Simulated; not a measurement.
# Quasiparticle gap of ZrSe2 (1T monolayer)

How far does one-shot GW move the LDA gap of ZrSe2 (1T monolayer)?

Method: LDA, then G0W0 on it, plane waves, PAW.

## Step 1: Set-up

The cell holds 3 atoms: 1 Zr and 2 Se. Its edges and angles: a = 3.790 Å, b = 3.790 Å, c = 33.500 Å, α = 90.0°, β = 90.0°, γ = 120.0°. Vacuum lies along c.

The start is a generated structure, not a measured one. The Coulomb interaction is cut off across the vacuum.

The logs state that the PAW files were generated under PBE.

## Step 2: Relaxation

The structure is relaxed first.

This step: DFT, LDA, plane waves, PAW; PAW set soft_1.

The input, input.yaml:

```yaml
crystal:
  lattice:
    - [3.79, 0.0, 0.0]
    - [-1.895, 3.2822362803, 0.0]
    - [0.0, 0.0, 33.5]
  atoms:
    - { symbol: Zr, position: [0.0, 0.0, 0.5] }
    - { symbol: Se, position: [0.3333333333, 0.6666666667, 0.5471641791] }
    - { symbol: Se, position: [0.6666666667, 0.3333333333, 0.4528358209] }
  periodic: [true, true, false]
kpoints:
  mp_grid: { grid: [6, 6, 1] }
hamiltonian:
  xc: lda
  pseudopotentials: { kind: paw, paw: { folder: soft_1 }, xc_functional: pbe }
scf:
  occupations: { method: fermi_dirac, width: 0.02 }
relax:
  f_tol: 0.01
  max_steps: 100
  cell: {}
output:
  write_density: true
  write_potential: true
  elf: true
  volumetric_format: npy
```

The run is started by

```sh
> dft run input.yaml --threads 4 --pin off --max-ram 17510MiB --backend cpu --events-out ev --progress --plain --runs-dir out
```

Numbers of over 12 decimals in the logs are rounded to 6 here.

Log:

```text
Engine: dft, aarch64-unknown-linux-gnu
Pseudopotentials: kind: paw
Pseudopotential: Zr, paw, valence charge 12, recommended cutoff 420 eV (normal), soft_1/Zr.paw
Pseudopotential: Se, paw, valence charge 16, recommended cutoff 420 eV (normal), soft_1/Se.paw
Functional definition: SPW92
  exchange = slater_x
  correlation = pw_c
Crystal: 3 atoms, lattice volume = 416.729 Å³
Basis set: ecut = 420 eV, 8175 PW (Γ)
Bands: 27, of which v1, the nominal top of the filled ones, is band 22 counted from 1 (21 counted from 0)
Symmetry: 12 space group operations
Space group: P-3m1 (ITA 164), of the structure as read, at distance tolerance 7.5e-5 Å
k-points: 7 of 36
Non-local potential: Zr, projectors of the file, l = 0: 3, l = 1: 2, l = 2: 2, l = 3: 1
Non-local potential: Se, projectors of the file, l = 0: 2, l = 1: 2, l = 2: 3, l = 3: 1
PAW form: soft (Blöchl's): semilocal exchange-correlation on the pseudo side does not see the compensation charge
PAW frozen core: Zr, regenerated for the run's functional, and the local potential with it (the file was generated under x = pbe(κ = 0.804, μ = 0.219515), c = pbe(β = 0.066725))
PAW frozen core: Se, regenerated for the run's functional, and the local potential with it (the file was generated under x = pbe(κ = 0.804, μ = 0.219515), c = pbe(β = 0.066725))
PAW one-centre angular grid: Zr, 590 points (default); XC on 64 Gauss nodes
PAW one-centre angular grid: Se, 590 points (default); XC on 64 Gauss nodes
Initial density: superposition of atomic densities (neutral atoms: chi_scale 0, normalization atom)
Initial wavefunctions: pseudopotential atomic-orbital guess
Functional: x = slater, c = lda
SCF iter   1: F=—  HF=-14848.433120 eV  |F-HF|=—  |Δ(HF+E_count)|=         —  Δρ=1.69e-2  dr2=1.87e0  ethr=3.10e-3  ⟨swp⟩=14.4  Hψ=1241  notcnv=0
preconditioner: auto → Resta (q_TF=auto, 1.876 Å⁻¹)  ε∞=1.8  [insulator: Δε(μ)=1.105 eV  Ē_g=8.337 eV  σ=0.020 eV  W_gap=1.00  n_scr=20 (ndim 8)  ℏωp=7.3 eV  f_vac=0.787  D(μ)=0.00/eV (n_scr^D=0)  ε∞_Penn≈1.8  vacuum switching on, ρ_ref=5.0e-3 e/Å³]
SCF iter   2: F=—  HF=-14847.888477 eV  |F-HF|=—  |Δ(HF+E_count)|=   5.45e-1  Δρ=6.84e-3  dr2=3.78e-1  ethr=3.10e-3  ⟨swp⟩=4.1  Hψ=416  notcnv=0  defer=6
SCF iter   3: F=—  HF=-14847.841035 eV  |F-HF|=—  |Δ(HF+E_count)|=   4.74e-2  Δρ=4.44e-3  dr2=1.61e-1  ethr=8.59e-4  ⟨swp⟩=3.4  Hψ=318  notcnv=0  defer=6
SCF iter   4: F=—  HF=-14847.812664 eV  |F-HF|=—  |Δ(HF+E_count)|=   2.84e-2  Δρ=1.65e-3  dr2=7.49e-3  ethr=3.66e-4  ⟨swp⟩=3.6  Hψ=320  notcnv=0  defer=6
SCF iter   5: F=—  HF=-14847.812225 eV  |F-HF|=—  |Δ(HF+E_count)|=   4.39e-4  Δρ=2.31e-4  dr2=1.31e-4  ethr=1.70e-5  ⟨swp⟩=3.7  Hψ=419  notcnv=0  defer=5
SCF iter   6: F=—  HF=-14847.812257 eV  |F-HF|=—  |Δ(HF+E_count)|=   3.25e-5  Δρ=4.06e-5  dr2=1.51e-5  ethr=2.97e-7  ⟨swp⟩=3.3  Hψ=395  notcnv=0  defer=5
SCF iter   7: F=—  HF=-14847.812242 eV  |F-HF|=—  |Δ(HF+E_count)|=   1.58e-5  Δρ=1.81e-5  dr2=9.78e-7  ethr=3.42e-8  ⟨swp⟩=3.0  Hψ=389  notcnv=0  defer=5
SCF iter   8: F=-14847.812242 eV  HF=-14847.812242 eV  |F-HF|=4.99e-8  |Δ(HF+E_count)|=   7.56e-7  Δρ=3.52e-6  dr2=6.00e-8  ethr=2.27e-10  ⟨swp⟩=15.1  Hψ=1891  notcnv=0
SCF 1 converged in 8 iterations: F = -14847.812242 eV  dr2 = 6.00e-8
  greatest PAW one-centre occupation: 1.000 electrons in one spin orbital (limit 2), on the Se atom at site 2 (counted from 0), in its partial waves of l = 2
relax step   1: F+E_penalty+E_count = -14847.81224238 eV  Δ(F+E_penalty+E_count) = +0.000e0 eV  max|allowed force component| = 5.021e-1 eV/Å  Δτ_max = 0.0000 Å  P = -2.627 N/m  Ω = 416.729 Å³  fix = [c, alpha, beta]  reactions: c -0.000 N/m  (8 SCF iters, dr2 threshold 1.00e-7 eV, accepted)
[...]
relax step   2: F+E_penalty+E_count = -14847.73698560 eV  Δ(F+E_penalty+E_count) = +7.526e-2 eV  max|allowed force component| = 1.175e0 eV/Å  Δτ_max = 0.1325 Å  P = +2.608 N/m  Ω = 404.928 Å³  energy of the carried Pulay correction = +1.978e-4 eV  fix = [c, alpha, beta]  (7 SCF iters, dr2 threshold 3.00e-7 eV, rejected (line search))
[...]
relax step   3: F+E_penalty+E_count = -14847.86031714 eV  Δ(F+E_penalty+E_count) = -4.807e-2 eV  max|allowed force component| = 4.665e-2 eV/Å  Δτ_max = 0.0192 Å  P = -0.365 N/m  Ω = 403.720 Å³  energy of the carried Pulay correction = +2.184e-4 eV  fix = [c, alpha, beta]  reactions: c -0.000 N/m  (10 SCF iters, accepted)
[...]
relax step   4: F+E_penalty+E_count = -14847.86115226 eV  Δ(F+E_penalty+E_count) = -8.351e-4 eV  max|allowed force component| = 5.028e-3 eV/Å  Δτ_max = 0.0007 Å  P = +0.029 N/m  Ω = 401.119 Å³  energy of the carried Pulay correction = +2.629e-4 eV  fix = [c, alpha, beta]  reactions: c +0.000 N/m  (5 SCF iters, dr2 threshold 1.93e-7 eV, accepted)
[...]
relax step   5: F+E_penalty+E_count = -14847.86088817 eV  Δ(F+E_penalty+E_count) = +2.641e-4 eV  max|allowed force component| = 5.168e-3 eV/Å  Δτ_max = 0.0000 Å  P = +0.030 N/m  Ω = 401.119 Å³  fix = [c, alpha, beta]  reactions: c +0.000 N/m  stress off target by 2.97e-2 N/m on what of the cell is left free  SCF on the basis re-selected at this cell (its energy is not comparable with the rows above)  (7 SCF iters)
basis re-selected at this cell: Δ(F+E_penalty+E_count) = +2.641e-4 eV, ΔP = +0.001 N/m vs the last step (what re-selecting the basis moved, of the pressure what is left beyond the Pulay correction that the steps carried, after the strain that the cell walked since its last selection, with what the two solves' SCF thresholds leave and, on support functions, any second-order correction that the steps lacked; it is no measure of the basis error at this ecutwfc). The dense FFT grid was sized anew with the basis: this SCF ran on 25×25×225 points, the steps before it on 27×27×225, so part of this shift can come from that change (see relax.cell in the input reference). [rest of the remark cut]
WARN: The output density's exchange-correlation potential varies sharply where the density is thin. Do not read a vacuum level from v_tot or v_xc, or from such a field of the output density. On a cell that repeats whose density bears no net charge and no dipole along the vacuum's axis use v_es (v_loc + v_h of the components); under efield.dipole_correction with no amplitude use v_es + v_field, which holds any externa [...]
SCF converged after 7 iterations
Free energy (F): -14847.860888 eV
Harris-Foulkes:  -14847.860888 eV  (|F-HF|=6.91e-11)
Internal energy: -14847.860859 eV  (E = F + TS)
E sigma→0 (E₀):  -14847.860873 eV
Entropy (-TS):   -0.000030 eV (-0.010 meV/atom)
Fermi energy:    -5.537822 eV
--- Per-component energies (eV) ---
  E_band       = -1534.438631
  E_kinetic    = 540.325096
  E_local      = -104661.565913  (includes V_loc(G=0)·N_el)
  E_nonlocal   = -623.963460
  E_hartree    = 52030.542318
  E_xc         = -324.131157
  E_vxc        = -364.909375  (∫ρ·V_xc dr)
  E_paw        = -6950.016189  (= ΣΔE_a)
  E_vpaw       = -485.408615  (= ΣTr[D̂ρ^β])
  E_aug_tail   = -0.000770  (compensation charges beyond the density's cutoff)
  E_ewald      = 45136.144095
  E_core_change = 4.805120  (= ΣΔE_core)
  E_smearing   = -0.000030  (= −TS)
  E_closure    = -0.000000  (closes the sum)
  Σ components = -14847.860888   (vs F -14847.860888, Δ=0.00e0)
--- Forces (eV/Å), atoms counted from 1 ---
  atom   1  Zr     0.00000000     0.00000000     0.00000000
  atom   2  Se     0.00000000     0.00000000     0.00516768
  atom   3  Se     0.00000000    -0.00000000    -0.00516768
  max |Σ_I F_I| component: 2.31e-18 eV/Å
--- 2D stress c σ (N/m, compression-positive) ---
        0.029722      -0.000000       0.000000
       -0.000000       0.029722       0.000000
        0.000000       0.000000       0.000000
  P = ½ c Tr σ = 0.0297 N/m
--- Band table (eV; the first three rows and the last of 7) ---
  k-point 0: bands = [... 18 lower, -8.3532, -6.9952, -5.6805, -5.6805, -4.6806, -4.6806, -4.0823, -1.1828, ... 1 higher]
  k-point 1: bands = [... 18 lower, -8.2253, -7.4275, -6.4987, -6.4259, -4.7280, -3.8512, -3.5615, -2.0406, ... 1 higher]
  k-point 2: bands = [... 18 lower, -8.5908, -8.1909, -6.9454, -6.8232, -5.2018, -3.2403, -2.9845, -1.3320, ... 1 higher]
  k-point 6: bands = [... 18 lower, -9.3429, -7.9468, -7.9468, -7.8036, -3.8800, -3.2685, -3.2685, -1.1539, ... 1 higher]
  the weakly bound empty levels are not read free of the cell's end (no_gap_told)
--- Relaxed structure (4 steps of the walk, 3 accepted, 1 SCFs on fresh bases) ---
  F+E_penalty+E_count = -14847.86088817 eV   max|allowed force component| = 5.168e-3 eV/Å   (the final SCF, on the basis selected at the relaxed cell)
  cell:  # Å, volume = 401.1190 Å³
    - [3.718338, 0.0, 0]
    - [-1.859169, 3.220175, 0]
    - [0, 0, 33.5]
  atoms:
    - { symbol: Zr, position: [0, 0, 0.5] }
    - { symbol: Se, position: [0.333333, 0.666667, 0.546612] }
    - { symbol: Se, position: [0.666667, 0.333333, 0.453388] }
```

It took 7.1 s on 4 threads of Arm Neoverse V2, shared host; peak memory 0.71 GiB.

Step by step:

| step | energy less that of the first step (eV) | largest force component (eV/Å) | volume (Å³) |
| --- | --- | --- | --- |
| 1 | 0.0000 | 0.5021 | 416.73 |
| 2 | 0.0753 | 1.1750 | 404.93 |
| 3 | -0.0481 | 0.0466 | 403.72 |
| 4 | -0.0489 | 0.0050 | 401.12 |
| 5* | -0.0486 | 0.0052 | 401.12 |

Relaxation steps marked * repeat the geometry before them on a plane-wave basis chosen anew for their cell, so energy and pressure can jump there. Relaxation step 2 was tried and not accepted.

Forces are held to the 12 operations that the run works with; a distortion that breaks them can't arise in this run.

| cell as run | before | after | change |
| --- | --- | --- | --- |
| a (Å) | 3.790 | 3.718 | -1.9 % |
| b (Å) | 3.790 | 3.718 | -1.9 % |

The atoms that moved most (Å, along periodic axes as changes of fractional coordinates times the final cell, across vacuum about the mean position):

| atom | dx | dy | dz | length |
| --- | --- | --- | --- | --- |
| Se3 | 0.000 | 0.000 | 0.018 | 0.018 |
| Se2 | 0.000 | 0.000 | -0.018 | 0.018 |

The relaxed structure:

```
Zr Se
1.0
     3.71834    0.00000    0.00000
    -1.85917    3.22018    0.00000
     0.00000    0.00000   33.50000
Zr Se
1 2
Direct
  0.00000 0.00000 0.50000
  0.33333 0.66667 0.54661
  0.66667 0.33333 0.45339
```

The program's warnings for this run: xc potential rough in thin density.

## Step 3: Bands along the symmetry lines

Levels along a band path and on the mesh show where this functional puts the band edges.

The cell differs from the one that the last finished run ended in (c 33.500 → 29.400 Å).

The input, input.yaml:

```yaml
crystal:
  lattice:
    - [3.7183383315, 0.0, 0.0]
    - [-1.8591691658, 3.220175455, 0.0]
    - [0.0, 0.0, 29.4]
  atoms:
    - { symbol: Zr, position: [0.0, 0.0, 0.5] }
    - { symbol: Se, position: [0.3333333333, 0.6666666667, 0.5531124718] }
    - { symbol: Se, position: [0.6666666667, 0.3333333333, 0.4468875282] }
  periodic: [true, true, false]
kpoints:
  mp_grid: { grid: [6, 6, 1] }
  band_path:
    path:
      - [0, 0, 0]
      - [0.5, 0, 0]
      - [0.3333333333333, 0.3333333333333, 0]
      - [0, 0, 0]
    npoints: 10
hamiltonian:
  xc: lda
  pseudopotentials: { kind: paw, paw: { folder: soft_1 }, xc_functional: pbe }
scf:
  occupations: { method: fermi_dirac, width: 0.02 }
  n_extra_bands: 5
output:
  eigenvalues: true
  forces: true
  stress: true
  write_density: true
  write_potential: true
  elf: true
  volumetric_format: npy
```

Log:

```text
[...]
Crystal: 3 atoms, lattice volume = 352.027 Å³
Basis set: ecut = 420 eV, 6879 PW (Γ)
Bands: 27, of which v1, the nominal top of the filled ones, is band 22 counted from 1 (21 counted from 0)
Symmetry: 12 space group operations
[...]
k-points: 7 of 36
[...]
SCF iter   1: F=—  HF=-14848.470039 eV  |F-HF|=—  |Δ(HF+E_count)|=         —  Δρ=1.79e-2  dr2=1.74e0  ethr=3.10e-3  ⟨swp⟩=14.0  Hψ=1208  notcnv=0
[...]
SCF iter   8: F=-14847.860890 eV  HF=-14847.860890 eV  |F-HF|=1.17e-8  |Δ(HF+E_count)|=   3.60e-7  Δρ=3.37e-6  dr2=7.45e-8  ethr=2.27e-10  ⟨swp⟩=22.0  Hψ=2178  notcnv=0
SCF 1 converged in 8 iterations: F = -14847.860890 eV  dr2 = 7.45e-8
[...]
NSCF: frozen V_eff on 31 k-points
[...]
SCF converged after 8 iterations
Free energy (F): -14847.860890 eV
[...]
Internal energy: -14847.860861 eV  (E = F + TS)
E sigma→0 (E₀):  -14847.860875 eV
Entropy (-TS):   -0.000030 eV (-0.010 meV/atom)
Fermi energy:    -5.538004 eV
[...]
--- Forces (eV/Å), atoms counted from 1 ---
  atom   1  Zr     0.00000000     0.00000000     0.00000000
  atom   2  Se     0.00000000    -0.00000000     0.00531272
  atom   3  Se    -0.00000000     0.00000000    -0.00531272
  max |Σ_I F_I| component: 8.67e-19 eV/Å
--- 2D stress c σ (N/m, compression-positive) ---
        0.030088       0.000000       0.000000
        0.000000       0.030088       0.000000
        0.000000       0.000000       0.000000
  P = ½ c Tr σ = 0.0301 N/m
--- Band table (eV; the first three rows and the last of 7) ---
  k-point 0: bands = [... 18 lower, -8.3533, -6.9954, -5.6807, -5.6807, -4.6807, -4.6807, -4.0825, -1.1828, ... 1 higher]
  k-point 1: bands = [... 18 lower, -8.2254, -7.4277, -6.4989, -6.4260, -4.7281, -3.8513, -3.5617, -2.0408, ... 1 higher]
  k-point 2: bands = [... 18 lower, -8.5910, -8.1910, -6.9457, -6.8234, -5.2020, -3.2405, -2.9847, -1.3322, ... 1 higher]
  k-point 6: bands = [... 18 lower, -9.3431, -7.9470, -7.9470, -7.8038, -3.8801, -3.2686, -3.2686, -1.1540, ... 1 higher]
```

The job ended after 2.8 s (4 threads; peak memory 0.65 GiB; 10 s of CPU time).

This step gave:

```
filled bands                    : 22
gap                             : 0.2935 eV
valence top at                  : Γ
conduction bottom at            : M
least direct gap                : 1.0000 eV
cell height                     : 29.40 Å
thickness between outer atoms   : 3.123 Å
ionisation potential (top face) : 5.681 eV
electron affinity (top face)    : 5.387 eV
```

Over mesh and path the gap is 0.293 eV, from k = Γ to k = (0.500, 0.000, 0.000). The least direct gap found is 1.000 eV, at k = Γ. The program's warnings for this run: xc potential rough in thin density.

The electronic bands at the labelled points (eV, zero at the top of the highest nominally filled band):

| point | band 19 | band 20 | band 21 | band 22 | band 23 | band 24 | band 25 | band 26 |
| --- | --- | --- | --- | --- | --- | --- | --- | --- |
| Γ | -2.67 | -1.31 | 0.00 | 0.00 | 1.00 | 1.00 | 1.60 | 4.50 |
| halfway | -2.74 | -2.48 | -1.05 | -0.88 | 0.70 | 2.21 | 2.43 | 3.72 |
| M | -2.77 | -2.62 | -1.61 | -1.10 | 0.29 | 2.63 | 3.03 | 4.96 |
| halfway | -2.69 | -2.54 | -2.20 | -1.69 | 1.13 | 2.60 | 2.72 | 4.24 |
| K | -3.66 | -2.27 | -2.27 | -2.12 | 1.80 | 2.41 | 2.41 | 4.53 |
| halfway | -3.06 | -2.24 | -1.88 | -0.89 | 1.30 | 1.73 | 2.78 | 3.81 |
| Γ | -2.67 | -1.31 | 0.00 | 0.00 | 1.00 | 1.00 | 1.60 | 4.50 |

ELF in the ca plane at fractional y = 0.000, with atoms of Zr within 0.2 Å of it. It is the smooth field of the valence electrons, not physical close to the nuclei.

Ten even steps from '0' (0.00) to '9' (0.75), each cell a mean:
```
00000000000000000001117968931110000000000000
00000000000000000123323899623431000000000000
00000000000000002467863333247775210000000000
00000000000000014689996312589997521000000000
00000000000000125899998534799998631000000000
00000000000000025799998423699998631000000000
00000000000000013578984212368986420000000000
00000000000000001245542576425653100000000000
00000000000000000012215999821211000000000000
00000000000000000000017936930000000000000000
```
Columns run along c (16.0 Å, from fractional 0.20 to 0.75 of the cell), rows up along a (3.7 Å). Atoms in or near the plane, at fractional coordinates: Zr at (0.50, 0.00).

Valence density in the ca plane at fractional y = 0.000, with atoms of Zr within 0.2 Å of it. It is the smooth field of the valence electrons, not physical close to the nuclei.

Ten steps, logarithmic in the rise over the least value, from '0' (0.0 e/Å³) to '9' (4.1 e/Å³), each cell a mean:
```
00000000000000000011237999853211000000000000
00000000000000000112335788643221000000000000
00000000000000000123444555444332100000000000
00000000000000001234444333444432100000000000
00000000000000001234544333445443100000000000
00000000000000001234444333344442100000000000
00000000000000000123444444444432100000000000
00000000000000000122334677543321000000000000
00000000000000000012236899853211000000000000
00000000000000000011237999953210000000000000
```
Columns run along c (16.0 Å, from fractional 0.20 to 0.75 of the cell), rows up along a (3.7 Å). Atoms in or near the plane, at fractional coordinates: Zr at (0.50, 0.00).

(Continued in part 2 of 2.)

[Paths, hosts, dates, memory and timing lines, banners, echoed tables and standing remarks are left out of the program output.]

[Logs are printed without paths, hosts, clocks, repeated set-up lines and the standing remarks that a program may print on its own settings, such as how far it seeks lower states.]

[Runs of the session that timed out or met a known fault of the program may be left out.]

[Cells called generated may have been cut or substituted from an entry of the Crystallography Open Database or the Materials Project.]

[Hosts, paths, dates, database ids (printed as entryN), source tags and the programs' standing remarks are cut or masked in the printed files.]
